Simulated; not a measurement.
# Ag(100) / 1 layer LiF / Ag(100): current against voltage

How does Ag(100) / 1 layer LiF / Ag(100) conduct as the bias rises, and where does the voltage fall?

Calculated with an electronic-structure code; plane-wave DFT, PBE+D3(BJ), PAW files; relaxation of a short slab with its lowest layers held; PAW set soft_1, in the first sound run; inputs show where later runs differ.

### Step 1. Set-up

The cell holds 10 atoms: 8 Ag, 1 F and 1 Li. Its edges and angles: a = 2.889 Å, b = 2.889 Å, c = 33.059 Å, α = 90.0°, β = 90.0°, γ = 90.0°. It derives from LiF and Ag. Vacuum lies along c.

### Step 2. Relaxing the junction's middle

The distances at the junction aren't known in advance. A short slab of four layers a side finds them cheaply; its lowest layers are held. D3(BJ) dispersion is added in case the barrier binds weakly; it also acts between the metal's atoms, where it tends to overbind.

Contents of input.yaml:

```yaml
crystal:
  lattice:
    - [2.8893797293, 0.0, 0.0]
    - [0.0, 2.8893797293, 0.0]
    - [0.0, 0.0, 33.0586]
  atoms:
    - { symbol: Ag, position: [0.5, 0.5, 0.1814958891] }
    - { symbol: Ag, position: [0.0, 0.0, 0.2432982643] }
    - { symbol: Ag, position: [0.5, 0.5, 0.3051006395] }
    - { symbol: Ag, position: [0.0, 0.0, 0.3669030146] }
    - { symbol: F, position: [0.0, 0.0, 0.4546260277] }
    - { symbol: Li, position: [0.5, 0.5, 0.4546260277] }
    - { symbol: Ag, position: [0.0, 0.0, 0.5423490408] }
    - { symbol: Ag, position: [0.5, 0.5, 0.604151416] }
    - { symbol: Ag, position: [0.0, 0.0, 0.6659537911] }
    - { symbol: Ag, position: [0.5, 0.5, 0.7277561663] }
kpoints:
  mp_grid: { grid: [9, 9, 1] }
hamiltonian:
  xc: pbe
  dispersion: d3bj
  pseudopotentials: { kind: paw, paw: { folder: soft_1 } }
scf:
  occupations: { method: fermi_dirac, width: 0.1 }
relax:
  f_tol: 0.03
  max_steps: 80
  constraints: [{ sites: [0, 1] }]
output:
  write_potential: true
  write_density: true
  volumetric_format: npy
```

Started as:

```sh
$ dft run input.yaml --threads 4 --pin off --max-ram 15360MiB --backend cpu --events-out ev --progress --plain --runs-dir out
```

Numbers of over 12 decimals in the logs are rounded to 6 here.

The program printed:

```text
Warning: crystal.symmetry: narrowed to the stabiliser of the relax constraints — unitary ops 16 → 8; lowered at sites 0, 1, 8, 9 (the operations that carried what is held of a site onto what its image site leaves free; the constrained walk keeps no symmetry that its constraints do not admit)
Engine: dft, x86_64-unknown-linux-gnu
Pseudopotentials: kind: paw
Pseudopotential: Ag, paw, valence charge 19, recommended cutoff 420 eV (normal), soft_1/Ag.paw
Pseudopotential: F, paw, valence charge 7, recommended cutoff 420 eV (normal), soft_1/F.paw
Pseudopotential: Li, paw, valence charge 3, recommended cutoff 420 eV (normal), soft_1/Li.paw
Functional definition: PBE
  parameter kappa = 0.804
  parameter beta = 0.066725
  exchange = pbe_x(kappa = kappa, mu = beta*pi^2/3)
  correlation = pbe_c(beta = beta)
Crystal: 10 atoms, lattice volume = 275.990 Å³
Basis set: ecut = 420 eV, 5339 PW (Γ), exchange–correlation on 40×40×450 points (8 copies of the dense FFT grid, shifted against one another)
Bands: 98, of which v1, the nominal top of the filled ones, is band 81 counted from 1 (80 counted from 0)
Symmetry: 8 space group operations
k-points: 15 of 81
Non-local potential: Ag, projectors of the file, l = 0: 3, l = 1: 2, l = 2: 2, l = 3: 1
Non-local potential: F, projectors of the file, l = 0: 2, l = 1: 2, l = 2: 1
Non-local potential: Li, projectors of the file, l = 0: 3, l = 1: 2, l = 2: 1
PAW form: soft (Blöchl's): semilocal exchange-correlation on the pseudo side does not see the compensation charge
PAW one-centre angular grid: Ag, 590 points (default); XC on 64 Gauss nodes
PAW one-centre angular grid: F, 110 points (default); XC on 64 Gauss nodes
PAW one-centre angular grid: Li, 110 points (default); XC on 96 Gauss nodes
Initial density: superposition of atomic densities (neutral atoms: chi_scale 0, normalization atom)
Initial wavefunctions: pseudopotential atomic-orbital guess
Functional: x = pbe(κ = 0.804, μ = 0.219515), c = pbe(β = 0.066725)
SCF iter   1: F=—  HF=-61746.530415 eV  |F-HF|=—  |Δ(HF+E_count)|=         —  Δρ=5.86e-2  dr2=1.65e1  ethr=3.10e-3  ⟨swp⟩=6.4  Hψ=5608  notcnv=0  defer=35
preconditioner: auto → LDOS  [metal: Δε(μ)=0.145 eV  Ē_g=9.223 eV  σ=0.100 eV  W_gap=0.35  n_scr=78 (ndim 8)  ℏωp=21.7 eV  f_vac=0.367  D(μ)=2.12/eV (n_scr^D=12)  β→1.0]
SCF iter   2: F=—  HF=-61747.124226 eV  |F-HF|=—  |Δ(HF+E_count)|=   5.94e-1  Δρ=7.65e-2  dr2=1.29e1  ethr=3.10e-3  ⟨swp⟩=3.1  Hψ=3492  notcnv=0  defer=119
SCF iter   3: F=—  HF=-61743.197297 eV  |F-HF|=—  |Δ(HF+E_count)|=    3.93e0  Δρ=8.27e-3  dr2=1.63e-1  ethr=3.10e-3  ⟨swp⟩=2.1  Hψ=2881  notcnv=0  defer=113
SCF iter   4: F=—  HF=-61743.161357 eV  |F-HF|=—  |Δ(HF+E_count)|=   3.59e-2  Δρ=1.70e-3  dr2=1.14e-2  ethr=1.01e-4  ⟨swp⟩=2.0  Hψ=2779  notcnv=0  defer=113
SCF iter   5: F=—  HF=-61743.162150 eV  |F-HF|=—  |Δ(HF+E_count)|=   7.93e-4  Δρ=1.23e-3  dr2=5.67e-3  ethr=7.01e-6  ⟨swp⟩=2.0  Hψ=2427  notcnv=0  defer=113
SCF iter   6: F=—  HF=-61743.161196 eV  |F-HF|=—  |Δ(HF+E_count)|=   9.53e-4  Δρ=2.59e-4  dr2=5.96e-4  ethr=3.50e-6  ⟨swp⟩=2.0  Hψ=2246  notcnv=0  defer=113
SCF iter   7: F=—  HF=-61743.161243 eV  |F-HF|=—  |Δ(HF+E_count)|=   4.68e-5  Δρ=1.11e-4  dr2=7.54e-5  ethr=3.68e-7  ⟨swp⟩=2.0  Hψ=2089  notcnv=0  defer=113
SCF iter   8: F=-61743.161244 eV  HF=-61743.161245 eV  |F-HF|=1.11e-6  |Δ(HF+E_count)|=   2.09e-6  Δρ=3.11e-5  dr2=4.70e-6  ethr=1.39e-8  ⟨swp⟩=11.2  Hψ=13000  notcnv=0
SCF 1 converged in 8 iterations: F = -61743.161244 eV  dr2 = 4.70e-6
  greatest PAW one-centre occupation: 1.001 electrons in one spin orbital (limit 2), on the Ag atom at site 7 (counted from 0), in its partial waves of l = 0
relax step   1: F+E_penalty+E_count = -61743.16124421 eV  Δ(F+E_penalty+E_count) = +0.000e0 eV  max|allowed force component| = 9.463e-2 eV/Å  Δτ_max = 0.0000 Å  (8 SCF iters, dr2 threshold 2.25e-5 eV, accepted)
Initial density: handed on by an earlier stage of this run
Initial wavefunctions: those handed on with the density
iter 1 solved again at ethr=9.41e-5 eV; its pass at ethr=3.10e-3 eV (dr2=1.52e-1 eV) is discarded
SCF iter   1: F=—  HF=-61743.226376 eV  |F-HF|=—  |Δ(HF+E_count)|=         —  Δρ=6.26e-3  dr2=1.56e-1  ethr=9.41e-5  ⟨swp⟩=1.7  Hψ=5506  notcnv=0  defer=100
preconditioner: auto → LDOS  [metal: Δε(μ)=0.124 eV  Ē_g=9.995 eV  σ=0.100 eV  W_gap=0.29  n_scr=78 (ndim 8)  ℏωp=21.9 eV  f_vac=0.377  D(μ)=2.11/eV (n_scr^D=12)  β→1.0]
SCF iter   2: F=—  HF=-61743.215456 eV  |F-HF|=—  |Δ(HF+E_count)|=   1.09e-2  Δρ=5.61e-3  dr2=1.46e-1  ethr=9.41e-5  ⟨swp⟩=2.1  Hψ=2592  notcnv=0  defer=100
SCF iter   3: F=—  HF=-61743.182889 eV  |F-HF|=—  |Δ(HF+E_count)|=   3.26e-2  Δρ=1.28e-3  dr2=7.09e-3  ethr=8.99e-5  ⟨swp⟩=2.0  Hψ=2493  notcnv=0  defer=109
SCF iter   4: F=—  HF=-61743.182128 eV  |F-HF|=—  |Δ(HF+E_count)|=   7.61e-4  Δρ=7.20e-4  dr2=1.69e-3  ethr=4.38e-6  ⟨swp⟩=2.3  Hψ=2549  notcnv=0  defer=109
SCF iter   5: F=—  HF=-61743.181846 eV  |F-HF|=—  |Δ(HF+E_count)|=   2.82e-4  Δρ=2.37e-4  dr2=2.86e-4  ethr=1.04e-6  ⟨swp⟩=2.0  Hψ=1996  notcnv=0  defer=109
SCF iter   6: F=—  HF=-61743.181797 eV  |F-HF|=—  |Δ(HF+E_count)|=   4.88e-5  Δρ=7.02e-5  dr2=2.49e-5  ethr=1.77e-7  ⟨swp⟩=2.0  Hψ=1952  notcnv=0  defer=109
SCF iter   7: F=—  HF=-61743.181580 eV  |F-HF|=—  |Δ(HF+E_count)|=   2.16e-4  Δρ=1.38e-5  dr2=1.16e-6  ethr=1.54e-8  ⟨swp⟩=2.1  Hψ=2366  notcnv=0  defer=109
SCF iter   8: F=-61743.181581 eV  HF=-61743.181581 eV  |F-HF|=1.50e-8  |Δ(HF+E_count)|=   1.77e-7  Δρ=4.25e-6  dr2=5.28e-8  ethr=6.17e-11  ⟨swp⟩=8.1  Hψ=10732  notcnv=0
SCF 2 converged in 8 iterations: F = -61743.181581 eV  dr2 = 5.28e-8
  greatest PAW one-centre occupation: 1.001 electrons in one spin orbital (limit 2), on the Ag atom at site 8 (counted from 0), in its partial waves of l = 0
relax step   2: F+E_penalty+E_count = -61743.18158069 eV  Δ(F+E_penalty+E_count) = -2.034e-2 eV  max|allowed force component| = 8.423e-2 eV/Å  Δτ_max = 0.1943 Å  (8 SCF iters, accepted)
SCF iter   1: F=—  HF=-61743.234229 eV  |F-HF|=—  |Δ(HF+E_count)|=         —  Δρ=5.69e-3  dr2=1.33e-1  ethr=7.77e-4  ⟨swp⟩=6.5  Hψ=3987  notcnv=0  defer=94
preconditioner: auto → LDOS  [metal: Δε(μ)=0.127 eV  Ē_g=10.026 eV  σ=0.100 eV  W_gap=0.30  n_scr=78 (ndim 8)  ℏωp=21.9 eV  f_vac=0.379  D(μ)=2.14/eV (n_scr^D=12)  β→1.0]
SCF iter   2: F=—  HF=-61743.225674 eV  |F-HF|=—  |Δ(HF+E_count)|=   8.56e-3  Δρ=5.31e-3  dr2=1.16e-1  ethr=8.20e-5  ⟨swp⟩=2.1  Hψ=2922  notcnv=0  defer=110
SCF iter   3: F=—  HF=-61743.195616 eV  |F-HF|=—  |Δ(HF+E_count)|=   3.01e-2  Δρ=1.34e-3  dr2=6.77e-3  ethr=7.15e-5  ⟨swp⟩=2.1  Hψ=2384  notcnv=0  defer=110
SCF iter   4: F=—  HF=-61743.194554 eV  |F-HF|=—  |Δ(HF+E_count)|=   1.06e-3  Δρ=5.39e-4  dr2=1.05e-3  ethr=4.18e-6  ⟨swp⟩=2.2  Hψ=2287  notcnv=0  defer=110
SCF iter   5: F=—  HF=-61743.194394 eV  |F-HF|=—  |Δ(HF+E_count)|=   1.60e-4  Δρ=1.29e-4  dr2=1.48e-4  ethr=6.47e-7  ⟨swp⟩=2.1  Hψ=2145  notcnv=0  defer=110
SCF iter   6: F=—  HF=-61743.194359 eV  |F-HF|=—  |Δ(HF+E_count)|=   3.51e-5  Δρ=3.88e-5  dr2=1.29e-5  ethr=9.14e-8  ⟨swp⟩=2.1  Hψ=1962  notcnv=0  defer=110
SCF iter   7: F=—  HF=-61743.194017 eV  |F-HF|=—  |Δ(HF+E_count)|=   3.42e-4  Δρ=1.16e-5  dr2=6.85e-7  ethr=7.97e-9  ⟨swp⟩=2.1  Hψ=2212  notcnv=0  defer=108
SCF iter   8: F=-61743.194017 eV  HF=-61743.194017 eV  |F-HF|=6.26e-10  |Δ(HF+E_count)|=   2.03e-7  Δρ=4.67e-6  dr2=6.25e-8  ethr=6.17e-11  ⟨swp⟩=9.9  Hψ=10161  notcnv=0
SCF 3 converged in 8 iterations: F = -61743.194017 eV  dr2 = 6.25e-8
relax step   3: F+E_penalty+E_count = -61743.19401742 eV  Δ(F+E_penalty+E_count) = -1.244e-2 eV  max|allowed force component| = 3.970e-2 eV/Å  Δτ_max = 0.1606 Å  (8 SCF iters, accepted)
SCF iter   1: F=—  HF=-61743.256531 eV  |F-HF|=—  |Δ(HF+E_count)|=         —  Δρ=6.67e-3  dr2=1.97e-1  ethr=1.09e-3  ⟨swp⟩=6.9  Hψ=4032  notcnv=0  defer=90
preconditioner: auto → LDOS  [metal: Δε(μ)=0.130 eV  Ē_g=10.066 eV  σ=0.100 eV  W_gap=0.31  n_scr=78 (ndim 8)  ℏωp=21.9 eV  f_vac=0.383  D(μ)=2.22/eV (n_scr^D=12)  β→1.0]
SCF iter   2: F=—  HF=-61743.243193 eV  |F-HF|=—  |Δ(HF+E_count)|=   1.33e-2  Δρ=6.28e-3  dr2=1.64e-1  ethr=1.21e-4  ⟨swp⟩=2.0  Hψ=2912  notcnv=0  defer=108
SCF iter   3: F=—  HF=-61743.200521 eV  |F-HF|=—  |Δ(HF+E_count)|=   4.27e-2  Δρ=1.60e-3  dr2=9.19e-3  ethr=1.01e-4  ⟨swp⟩=2.0  Hψ=2408  notcnv=0  defer=108
SCF iter   4: F=—  HF=-61743.198926 eV  |F-HF|=—  |Δ(HF+E_count)|=   1.60e-3  Δρ=5.83e-4  dr2=1.27e-3  ethr=5.67e-6  ⟨swp⟩=2.3  Hψ=2273  notcnv=0  defer=108
SCF iter   5: F=—  HF=-61743.198772 eV  |F-HF|=—  |Δ(HF+E_count)|=   1.54e-4  Δρ=1.33e-4  dr2=1.86e-4  ethr=7.86e-7  ⟨swp⟩=2.0  Hψ=2132  notcnv=0  defer=108
SCF iter   6: F=—  HF=-61743.198749 eV  |F-HF|=—  |Δ(HF+E_count)|=   2.30e-5  Δρ=3.84e-5  dr2=1.61e-5  ethr=1.15e-7  ⟨swp⟩=2.0  Hψ=2006  notcnv=0  defer=108
SCF iter   7: F=—  HF=-61743.198450 eV  |F-HF|=—  |Δ(HF+E_count)|=   2.99e-4  Δρ=1.46e-5  dr2=1.06e-6  ethr=9.92e-9  ⟨swp⟩=2.1  Hψ=2214  notcnv=0  defer=108
SCF iter   8: F=-61743.198450 eV  HF=-61743.198450 eV  |F-HF|=1.27e-9  |Δ(HF+E_count)|=   3.32e-7  Δρ=5.57e-6  dr2=9.03e-8  ethr=6.17e-11  ⟨swp⟩=8.0  Hψ=10550  notcnv=0
SCF 4 converged in 8 iterations: F = -61743.198450 eV  dr2 = 9.03e-8
relax step   4: F+E_penalty+E_count = -61743.19844986 eV  Δ(F+E_penalty+E_count) = -4.432e-3 eV  max|allowed force component| = 2.336e-2 eV/Å  Δτ_max = 0.1722 Å  (8 SCF iters, accepted)
NSCF: frozen V_eff on 15 k-points
the band table was solved once a step of the walk had ended and its energy, with any forces and stress, was formed, with the checks that follow a solve (7703 applications of the Hamiltonian). They found nothing against the state; the energy, forces and stress were not computed again (output.eigenvalues in the input reference)
WARN: The output density's exchange-correlation potential varies sharply where the density is thin. Do not read a vacuum level from v_tot or v_xc, or from such a field of the output density. On a cell that repeats whose density bears no net charge and no dipole along the vacuum's axis use v_es (v_loc + v_h of the components); under efield.dipole_correction with no amplitude use v_es + v_field, which holds any externa [...]
SCF converged after 8 iterations
Free energy (F): -61743.198450 eV
Harris-Foulkes:  -61743.198450 eV  (|F-HF|=1.27e-9)
Internal energy: -61743.126446 eV  (E = F + TS)
E sigma→0 (E₀):  -61743.162448 eV
Entropy (-TS):   -0.072004 eV (-7.200 meV/atom)
Fermi energy:    7.056950 eV
--- Per-component energies (eV) ---
  E_band       = -3528.311601
  E_kinetic    = 3956.880253
  E_local      = -243325.839324  (includes V_loc(G=0)·N_el)
  E_nonlocal   = 322.644797
  E_hartree    = 120666.641411
  E_xc         = -1356.567827
  E_vxc        = -1718.102949  (∫ρ·V_xc dr)
  E_paw        = -31875.352865  (= ΣΔE_a)
  E_vpaw       = -4097.132023  (= ΣTr[D̂ρ^β])
  E_aug_tail   = 0.003981  (compensation charges beyond the density's cutoff)
  E_ewald      = 89872.558316
  E_disp       = -4.095187  (pairwise vdW)
  E_smearing   = -0.072004  (= −TS)
  E_closure    = -0.000000  (closes the sum)
  Σ components = -61743.198450   (vs F -61743.198450, Δ=0.00e0)
--- Forces (eV/Å), atoms counted from 1 ---
  atom   1  Ag     0.00000000     0.00000000     0.01192803
  atom   2  Ag    -0.00000000     0.00000000    -0.01536809
  atom   3  Ag    -0.00000000     0.00000000     0.01026599
  atom   4  Ag     0.00000000     0.00000000    -0.02335990
  atom   5  F     -0.00000000     0.00000000     0.00977491
  atom   6  Li    -0.00000000     0.00000000     0.00899889
  atom   7  Ag     0.00000000     0.00000000    -0.00489717
  atom   8  Ag     0.00000000     0.00000000    -0.00293460
  atom   9  Ag     0.00000000     0.00000000     0.00697244
  atom  10  Ag     0.00000000     0.00000000    -0.00140072
  max |Σ_I F_I| component: 2.02e-5 eV/Å
--- Band table (eV; the first three rows and the last of 15) ---
  k-point 0: bands = [... 77 lower, 4.1174, 4.1174, 4.1229, 4.1229, 4.3176, 4.7335, 6.7348, 7.2604, ... 13 higher]
  k-point 1: bands = [... 77 lower, 3.9782, 3.9796, 4.1483, 4.1515, 4.7858, 5.1541, 7.1075, 7.5899, ... 13 higher]
  k-point 2: bands = [... 77 lower, 3.9989, 4.0161, 4.1121, 4.1136, 5.5568, 5.8728, 8.0051, 8.3947, ... 13 higher]
  k-point 14: bands = [... 77 lower, 8.5501, 8.5691, 9.6886, 9.7138, 10.2756, 10.2982, 11.5394, 11.5883, ... 13 higher]
--- Relaxed structure (4 steps of the walk, 4 accepted, 0 SCFs on fresh bases) ---
  F+E_penalty+E_count = -61743.19844986 eV   max|allowed force component| = 2.336e-2 eV/Å
  atoms:
    - { symbol: Ag, position: [0.5, 0.5, 0.181496] }
    - { symbol: Ag, position: [0.0, 0.0, 0.24329826431] }
    - { symbol: Ag, position: [0.5, 0.5, 0.305506] }
    - { symbol: Ag, position: [0.0, 0.0, 0.366844] }
    - { symbol: F, position: [0, 0.0, 0.447331] }
    - { symbol: Li, position: [0.5, 0.5, 0.447268] }
    - { symbol: Ag, position: [0, 0.0, 0.528449] }
    - { symbol: Ag, position: [0.5, 0.5, 0.589708] }
    - { symbol: Ag, position: [0, 0.0, 0.651901] }
    - { symbol: Ag, position: [0.5, 0.5, 0.713604] }
```

Elapsed: 36 s, on 4 threads of Intel Xeon Platinum 8375C at 2.90GHz (Ice Lake), shared host; peak memory 1.1 GiB; 2.2 min of CPU time.

Step by step:

```csv
step,energy less that of the first step (eV),largest force component (eV/Å)
1,0.0000,0.0946
2,-0.0203,0.0842
3,-0.0328,0.0397
4,-0.0372,0.0234
```

The atoms that moved most (Å):

```csv
atom,dx,dy,dz,length
Ag8,0.000,0.000,-0.477,0.477
Ag10,0.000,0.000,-0.468,0.468
Ag9,0.000,0.000,-0.465,0.465
Ag7,0.000,0.000,-0.460,0.460
Li6,0.000,0.000,-0.243,0.243
F5,0.000,0.000,-0.241,0.241
Ag3,0.000,0.000,0.013,0.013
```

Numbers from this step:

```yaml
free_energy: -61743.1984 eV
energy_at_zero_smearing: -61743.1624 eV
fermi_energy: 7.057 eV
```

The largest force component on a free atom ends at 0.023 eV/Å, under the tolerance of 0.03, after 4 steps.

[end of part 1 of 2]

[Logs are printed without paths, hosts, clocks, repeated set-up lines and the standing remarks that a program may print on its own settings, such as how far it seeks lower states.]

[Hosts, paths, dates, database ids (printed as entryN), source tags and the programs' standing remarks are cut or masked in the printed files.]
